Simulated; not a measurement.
**Magnetic state of 1 ML Co on Ag(001), 2 substrate layers from several starts**

Wanted: the moments of 1 ML Co on Ag(001), 2 substrate layers and the energy of each order that was tried.

Calculated with an electronic-structure code; PBE; plane-wave spin-polarised DFT, collinear, PAW, relaxation of atoms; PAW set soft_1.

Most raw output is cut from this account.

In doubt: warnings of the run leave room for a lower electronic state (step 5), so energies may not be the lowest and differences between runs may mislead.

### Step 1. The structure

The cell holds 3 atoms: 2 Ag and 1 Co. Its edges and angles: a = 2.889 Å, b = 2.889 Å, c = 17.800 Å, α = 90.0°, β = 90.0°, γ = 90.0°. pseudomorphic film on a typed substrate lattice, hard-sphere layer spacings, unrelaxed, 14 A of vacuum. Vacuum lies along c.

Structure file:

```cif
data_structure
_symmetry_space_group_name_H-M 'P 1'
_symmetry_Int_Tables_number 1
_cell_length_a 2.8889
_cell_length_b 2.8889
_cell_length_c 17.7998
_cell_angle_alpha 90.000
_cell_angle_beta 90.000
_cell_angle_gamma 90.000
_cell_volume 148.55
loop_
_atom_site_label
_atom_site_type_symbol
_atom_site_fract_x
_atom_site_fract_y
_atom_site_fract_z
_atom_site_occupancy
Ag1 Ag 0.00000 0.00000 0.39326 1
Ag2 Ag 0.50000 0.50000 0.50803 1
Co3 Co 0.00000 0.00000 0.60674 1
```

### Step 2. Coarse relaxation

The free atoms are relaxed at fixed cell.

File input.yaml:

```yaml
crystal:
  lattice:
    - [2.888885, 0.0, 0.0]
    - [0.0, 2.888885, 0.0]
    - [0.0, 0.0, 17.799791]
  atoms:
    - { symbol: Ag, position: [0.0, 0.0, 0.393263] }
    - { symbol: Ag, position: [0.5, 0.5, 0.508026] }
    - { symbol: Co, position: [0.0, 0.0, 0.606737], spin: 2.0 }
magnetization:
  spin_polarized: true
kpoints:
  mp_grid: { grid: [8, 8, 1] }
hamiltonian:
  xc: pbe
  pseudopotentials: { kind: paw, paw: { folder: soft_1 } }
scf:
  occupations: { method: fermi_dirac, width: 0.05 }
  lower_state_search: "off"
relax:
  adjacent_minimum: "off"
  f_tol: 0.05
  max_steps: 40
```

Started as:

```
$ dft run input.yaml --threads 4 --pin off --max-ram 8192MiB --backend cpu --events-out ev --progress --plain --runs-dir out
```

Run time: 9.6 s. Hardware: 4 threads of Arm Neoverse V2, shared host; peak memory 0.46 GiB.

Step by step:

| step | energy less that of the first step (eV) | largest force component (eV/Å) |
| --- | --- | --- |
| 1 | 0.0000 | 0.1961 |
| 2 | -0.0067 | 0.0681 |
| 3 | -0.0074 | 0.0091 |

The run keeps the 8 symmetry operations that it works with, so distortions that break them were not tested.

The atoms that moved most (Å):

| atom | dx | dy | dz | length |
| --- | --- | --- | --- | --- |
| Ag1 | 0.000 | 0.000 | -0.053 | 0.053 |
| Co3 | 0.000 | 0.000 | 0.037 | 0.037 |
| Ag2 | 0.000 | 0.000 | 0.016 | 0.016 |

Final coordinates:

```
Ag Co
1.0
     2.88889    0.00000    0.00000
     0.00000    2.88889    0.00000
     0.00000    0.00000   17.79979
Ag Co
2 1
Direct
  0.00000 0.00000 0.39026
  0.50000 0.50000 0.50895
  0.00000 0.00000 0.60882
```

The relaxation ends 2.5 meV an atom lower, with a largest force component of 0.0091 eV/Å.

### Step 3. Relaxation

Starting from the last geometry, the atoms are relaxed further.

input.yaml, the sections that differ from step 2:

```yaml
crystal:
  lattice:
    - [2.888885, 0.0, 0.0]
    - [0.0, 2.888885, 0.0]
    - [0.0, 0.0, 17.799791]
  atoms:
    - { symbol: Ag, position: [0.0, 0.0, 0.39025989] }
    - { symbol: Ag, position: [0.5, 0.5, 0.50894686] }
    - { symbol: Co, position: [0.0, 0.0, 0.60881925], spin: 2.0 }
kpoints:
  mp_grid: { grid: [12, 12, 1] }
relax:
  adjacent_minimum: "off"
  f_tol: 0.01
  max_steps: 60
# magnetization, hamiltonian, scf: as in step 2
```

Elapsed: 13 s, on 4 threads; peak memory 0.54 GiB; 50 s of CPU time.

Relaxation path:

| step | energy less that of the first step (eV) | largest force component (eV/Å) |
| --- | --- | --- |
| 1 | 0.0000 | 0.0234 |
| 2 | -0.0001 | 0.0092 |

Forces are held to the 8 operations that the run works with; a distortion that breaks them can't arise in this run.

Final coordinates:

```xyz
3
Lattice="2.8889 0.0000 0.0000 0.0000 2.8889 0.0000 0.0000 0.0000 17.7998" Properties=species:S:1:pos:R:3
Ag    0.0000    0.0000    6.9556
Ag    1.4444    1.4444    9.0561
Co    0.0000    0.0000   10.8308
```

### Step 4. Start 1: ferro +

The first start has every moment pointing the same way.

input.yaml, the sections that differ from step 3:

```yaml
crystal:
  lattice:
    - [2.888885, 0.0, 0.0]
    - [0.0, 2.888885, 0.0]
    - [0.0, 0.0, 17.799791]
  atoms:
    - { symbol: Ag, position: [0.0, 0.0, 0.3907691] }
    - { symbol: Ag, position: [0.5, 0.5, 0.50877553] }
    - { symbol: Co, position: [0.0, 0.0, 0.60848137], spin: 2.0 }
scf:
  occupations: { method: fermi_dirac, width: 0.05 }
checkpoint:
  write: ground.run
  compress: false
  write_wavefunctions: false
  write_every: 100000
# magnetization, kpoints, hamiltonian: as in step 3
# relax: removed
```

Run time: 2.7 min. Hardware: 4 threads; peak memory 1.7 GiB.

Site moment by atom:

| atom | site moment (μB) |
| --- | --- |
| Ag1 | -0.01 |
| Ag2 | 0.00 |
| Co3 | 1.98 |

The run ends ferromagnetic, with moments up to 1.98 μB.

### Step 5. Order 2, typed as antiferro q=(1/2,1/2,0) +−

Wavevectors q are in fractions of the reciprocal vectors of the first cell as typed.

Opposed moments come next; the k mesh has the same density, so that energies compare.

This order needs a doubled cell of 6 atoms.

input.yaml, the sections that differ from step 4:

```yaml
crystal:
  lattice:
    - [5.77777, 0.0, 0.0]
    - [2.888885, 2.888885, 0.0]
    - [0.0, 0.0, 17.799791]
  atoms:
    - { symbol: Ag, position: [0.0, 0.0, 0.3907691] }
    - { symbol: Ag, position: [0.5, 0.0, 0.3907691] }
    - { symbol: Ag, position: [0.0, 0.5, 0.50877553] }
    - { symbol: Ag, position: [0.5, 0.5, 0.50877553] }
    - { symbol: Co, position: [0.0, 0.0, 0.60848137], spin: 2.0 }
    - { symbol: Co, position: [0.5, 0.0, 0.60848137], spin: -2.0 }
kpoints:
  mp_grid: { grid: [6, 12, 1] }
output:
  write_density: true
  write_potential: true
  elf: true
  volumetric_format: npy
# magnetization, hamiltonian, scf, checkpoint: as in step 4
```

It took 3.8 min on 4 threads; peak memory 3.2 GiB; 15 min of CPU time.

Site moment by atom:

| atom | site moment (μB) |
| --- | --- |
| Ag1 | 0.01 |
| Ag2 | -0.01 |
| Ag3 | 0.00 |
| Ag4 | 0.00 |
| Co5 | 1.93 |
| Co6 | -1.93 |

The run ends antiferromagnetic, with moments up to 1.93 μB, 46.5 meV an atom above the first run in free energy.

### Step 6. Order 3, typed as antiferro q=(0,1/2,0) +−

The cell is doubled to 6 atoms to hold this order.

This run holds the same structure in another cell (a 5.778 → 2.889 Å, b 4.086 → 5.778 Å, γ 45.0 → 90.0°).

input.yaml, the sections that differ from step 5:

```yaml
crystal:
  lattice:
    - [2.888885, 0.0, 0.0]
    - [0.0, 5.77777, 0.0]
    - [0.0, 0.0, 17.799791]
  atoms:
    - { symbol: Ag, position: [0.0, 0.0, 0.3907691] }
    - { symbol: Ag, position: [0.0, 0.5, 0.3907691] }
    - { symbol: Ag, position: [0.5, 0.25, 0.50877553] }
    - { symbol: Ag, position: [0.5, 0.75, 0.50877553] }
    - { symbol: Co, position: [0.0, 0.0, 0.60848137], spin: 2.0 }
    - { symbol: Co, position: [0.0, 0.5, 0.60848137], spin: -2.0 }
kpoints:
  mp_grid: { grid: [12, 6, 1] }
# magnetization, hamiltonian, scf, checkpoint: as in step 5
# output: removed
```

The job ended after 4.9 min (4 threads; peak memory 3.2 GiB).

The run was cut off at its time limit.

The program's message: “Error: SIGTERM received: cancelled ahead of the end of the searches for a lower state and the checks behind the self-consistent cycle: the result that stood is reported, with what was made of it, and …”

### Step 7. The states side by side

Lowest of the starts tried; no proof of the ground state. Ranking, by row:

| typed order | final state | order kept | energy over the lowest (meV an atom) | energy (meV a magnetic atom) | largest moment (μB) | net moment (μB a cell) | atoms |
| --- | --- | --- | --- | --- | --- | --- | --- |
| ferro + | ferromagnetic | yes | 0 | 0 | 1.982 | 1.912 | 3 |
| antiferro q=(1/2,1/2,0) +- | antiferromagnetic | yes | 46.46 | 139.4 | 1.934 | 0 | 6 |

### Step 8. Results

```json
{
  "lowest state found": "ferromagnetic (typed ferro +)",
  "largest site moment in that state": "1.98 μB",
  "net moment a cell in that state": "1.91 μB",
  "next state": "antiferromagnetic, 139 meV a magnetic atom higher"
}
```

What this shows: Of the runs that finished, the ferromagnetic state from the start «ferro +» lies lowest, with moments up to 1.98 μB, 139 meV a magnetic atom below the next, an antiferromagnetic state. The moments on Co change by no more than 3 % between the orders, so they keep their size. Not in the ranking, since the run did not finish: «antiferro q=(0,1/2,0) +−».

Caveats: Only free energies at a smearing of 0.05 eV are compared; with states at the Fermi level the differences shift at zero width. Only the starts of this study were tried; further patterns, canted and longer-period orders are not in the ranking.

[Logs and program files are shortened in this print: banners, set-up blocks, solver, clock and traceback lines can be left out without a mark of their own.]

[Logs are printed without paths, hosts, clocks, repeated set-up lines and the standing remarks that a program may print on its own settings, such as how far it seeks lower states.]

[Hosts, paths, dates, database ids (printed as entryN), source tags and the programs' standing remarks are cut or masked in the printed files.]

[Where a cell is said to come from a database of computed structures, the database is the Materials Project.]
